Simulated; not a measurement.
# How fast states decay through Cd2I2BrF, part 2 of 2

Aim: relax a made-up compound, Cd2I2BrF, and see how good a tunnel barrier it would be. It is built by putting F for part of the Br in the CdIBr structure of space group R3m, with the volume rescaled by atomic radii. The parent structure comes from the Materials Project.

PBE DFT, plane waves, PAW files (the session's first sound run).

So far, decay constant at the filling level, zone centre (Å⁻¹): step 4 (decaying states in the gap) 0.187.

The structure was built from a prototype and need not be the compound's stable phase.

## Step 7: Complex bands at another level, cutoff 1320 eV (continued)

K parallel (0, 0); values up to 1.41441 1/Å, a degenerate pair printed once or twice; energies at which all values exceed this have no row. The Im kz of the slowest decaying states by energy, zero at the highest filled level on the SCF mesh:

```csv
energy (eV),decay 1 (Å⁻¹),decay 2 (Å⁻¹),decay 3 (Å⁻¹),decay 4 (Å⁻¹)
-1.00,0.188,0.702,1.11,-
-0.85,0.204,0.622,1.11,1.41
-0.75,0.212,0.416,1.10,1.40
-0.60,0.221,0.615,1.10,1.39
-0.50,0.225,0.642,1.09,1.38
-0.35,0.228,0.650,1.08,1.37
-0.20,0.229,0.629,1.08,1.36
-0.10,0.229,0.586,1.07,1.35
0.00,0.0267,0.227,1.07,1.34
0.05,0.226,0.544,1.06,1.34
0.15,0.222,0.637,1.06,1.33
0.30,0.215,0.699,1.05,1.32
0.45,0.205,0.736,1.04,1.31
0.55,0.197,0.755,1.03,1.30
0.70,0.181,0.776,1.02,1.29
0.80,0.168,0.788,1.02,1.28
0.95,0.143,0.802,1.01,1.27
1.10,0.107,0.813,0.997,1.26
1.20,0.0660,0.819,0.989,1.25
1.35,0.827,0.978,1.24,-
1.45,0.831,0.970,1.23,-
1.60,0.835,0.958,1.22,-
1.75,0.0603,0.838,0.946,1.21
1.85,0.0769,0.840,0.938,1.20
2.00,0.0852,0.841,0.925,1.19
2.10,0.0829,0.841,0.916,1.18
2.25,0.0655,0.840,0.902,1.17
```

K parallel (0.5, 0); values up to 1.41441 1/Å, a degenerate pair printed once or twice; energies at which all values exceed this have no row. Im kz of the slowest decaying states against energy, zero at the highest filled level on the SCF mesh:

```csv
energy (eV),decay 1 (Å⁻¹),decay 2 (Å⁻¹),decay 3 (Å⁻¹),decay 4 (Å⁻¹)
-1.000,0.197,0.322,0.439,1.30
-0.800,0.354,0.464,1.28,-
-0.600,0.397,0.404,1.25,-
-0.400,0.430,0.476,1.23,-
-0.200,0.461,0.577,1.21,-
0.000,0.442,0.569,0.638,1.27
0.200,0.434,0.643,0.684,1.06
0.400,0.427,0.541,0.722,1.08
0.600,0.419,0.500,0.757,1.07
0.800,0.408,0.472,0.790,1.05
1.000,0.394,0.447,0.825,1.03
1.200,0.375,0.422,0.866,1.00
1.400,0.348,0.396,0.925,0.978
1.600,0.306,0.366,0.953,1.13
1.800,0.193,0.322,0.927,0.949
2.000,0.283,0.893,0.901,-
2.200,0.294,0.861,0.874,-
```

At +0.65 eV, the grid energy nearest the filling level (the middle of the gap on the SCF mesh), the slowest state at the listed wavevectors decays with κ = 0.187 Å⁻¹, its amplitude falling by e over 5.3 Å; the first such run, plane (001), gave 0.187 Å⁻¹.

## Step 8: A repeat with changed settings

This step: PBE DFT, plane waves, PAW files; complex bands by layer matching along the plane's normal; changed: output.transmission.e_range = [0, 2], output.transmission.de = 0.02.

This run repeats an earlier one, its twin (the complex run, plane (001)), with two settings changed (output.transmission.e_range, output.transmission.de; files written aside). It is meant to test what the energy window and step decide. Where the input is shown as a difference, that is against the step before, not the twin.

input.yaml

```yaml
crystal:
  lattice:
    - [4.116111983, 0.0, 0.0]
    - [2.058055992, 3.564657542, 0.0]
    - [2.058055992, -1.188219181, 12.741583145]
  atoms:
    - { symbol: Cd, position: [0.4597798732, 0.2701100634, 0.8103301902] }
    - { symbol: Cd, position: [0.4021639172, 0.7989180414, 0.3967541242] }
    - { symbol: I, position: [0.0343277274, 0.9828361363, 0.9485084089] }
    - { symbol: I, position: [0.6413080038, 0.1793459981, 0.5380379943] }
    - { symbol: Br, position: [0.1494651486, 0.4252674257, 0.2758022771] }
    - { symbol: F, position: [0.83295531, 0.583522345, 0.750567035] }
kpoints:
  mp_grid: { grid: [6, 6, 6] }
scf:
  occupations: { method: fixed }
hamiltonian:
  xc: pbe
output:
  eigenvalues: true
  transmission:
    leads: [[0, 0]]
    kpoints: [[0.0, 0.0], [0.5, 0.0]]
    e_range: [0, 2]
    de: 0.02
```

Launch:

```
> dft run input.yaml --threads 2 --pin off --max-ram 4096MiB --backend cpu --events-out ev --progress --plain --runs-dir out
```

The job ended after 2.1 min (2 threads of Arm Neoverse V2, shared host; peak memory 0.72 GiB; 2.9 min of CPU time).

Numbers from this step:

```yaml
free_energy: -35129.2715 eV
fermi_energy: 5.465 eV
level_to_which_the_leads_are_filled: 0 eV from the Fermi level
decay_constant_at_the_filling_level_zone_centre: 0.1862 Å⁻¹
decay_constant_at_the_filling_level_slowest_listed_point: 0.1863 Å⁻¹
```

K parallel (0, 0); values up to 1.41441 1/Å, a degenerate pair printed once or twice; energies at which all values exceed this have no row. Table of Im kz of the slowest decaying states by energy, zero at the Fermi level of the second SCF:

```csv
energy (eV),decay 1 (Å⁻¹),decay 2 (Å⁻¹),decay 3 (Å⁻¹),decay 4 (Å⁻¹)
-0.601,0.226,0.560,1.06,1.34
-0.501,0.222,0.643,1.06,1.33
-0.401,0.218,0.686,1.05,1.32
-0.301,0.212,0.716,1.05,1.31
-0.201,0.205,0.739,1.04,1.31
-0.101,0.196,0.757,1.03,1.30
-0.001,0.186,0.771,1.03,1.29
0.099,0.174,0.784,1.02,1.28
0.199,0.160,0.794,1.01,1.28
0.299,0.142,0.803,1.01,1.27
0.399,0.118,0.811,1.000,1.26
0.499,0.0853,0.817,0.992,1.25
0.599,0.823,0.985,1.25,-
0.699,0.827,0.977,1.24,-
0.799,0.831,0.970,1.23,-
0.899,0.834,0.962,1.22,-
0.999,0.0227,0.837,0.954,1.21
1.099,0.0628,0.838,0.945,1.21
1.199,0.0782,0.840,0.937,1.20
1.299,0.0846,0.841,0.928,1.19
```

K parallel (0.5, 0); values up to 1.41441 1/Å, a degenerate pair printed once or twice; energies at which all values exceed this have no row. Im kz of the slowest decaying states against energy, zero at the Fermi level of the second SCF:

```csv
energy (eV),decay 1 (Å⁻¹),decay 2 (Å⁻¹),decay 3 (Å⁻¹),decay 4 (Å⁻¹)
-0.601,0.439,0.620,0.653,1.27
-0.501,0.435,0.675,0.722,1.01
-0.401,0.432,0.596,0.696,1.08
-0.301,0.429,0.553,0.715,1.09
-0.201,0.425,0.527,0.733,1.08
-0.101,0.421,0.507,0.750,1.07
-0.001,0.416,0.491,0.767,1.06
0.099,0.410,0.477,0.784,1.05
0.199,0.404,0.464,0.801,1.04
0.299,0.397,0.452,0.818,1.03
0.399,0.389,0.440,0.837,1.02
0.499,0.379,0.428,0.857,1.01
0.599,0.368,0.415,0.881,0.995
0.699,0.354,0.402,0.910,0.983
0.799,0.338,0.388,0.952,0.971
0.899,0.316,0.373,0.958,1.03
0.999,0.286,0.355,0.945,1.06
1.099,0.233,0.333,0.932,0.967
1.199,0.0837,0.299,0.919,0.927
1.299,0.275,0.901,0.906,-
```

The filling level or the zero moved, so the decay constant is read at -0.00 eV here and at +0.65 eV in the twin, and the two can't be compared directly.

## Step 9: What came out

- band gap: 1.26 eV
- least decay constant at mid-gap, normal to (001): 0.187 Å⁻¹
- least decay constant on a mesh, normal to (001): 0.190 Å⁻¹
- least decay constant, norm-conserving files: 0.187 Å⁻¹

**Reading.** With PBE, the slowest decay at the wavevectors tried is κ = 0.187 Å⁻¹, normal to (001). Through such a film the transmission near mid-gap falls as exp(−2κd), a factor of ten every 6.1 Å. A free electron under a barrier of half the gap would need a mass of 0.21 mₑ to decay at this rate. With norm-conserving files the gap goes from 1.26 to 1.26 eV and the decay constant, over the first 2 listed wavevectors, from 0.187 to 0.187 Å⁻¹. The compound is made up by substitution; its stability against other phases and against distortions of the cell's symmetry was not tested. A semilocal functional narrows gaps, while spin-orbit coupling, left out here, narrows them in compounds of heavy elements, so the error in κ can go either way.

[Logs are printed without paths, hosts, clocks, repeated set-up lines and the standing remarks that a program may print on its own settings, such as how far it seeks lower states.]

[Hosts, paths, dates, database ids (printed as entryN), source tags and the programs' standing remarks are cut or masked in the printed files.]

[New means built here by substitution; the compound itself may be known and measured.]
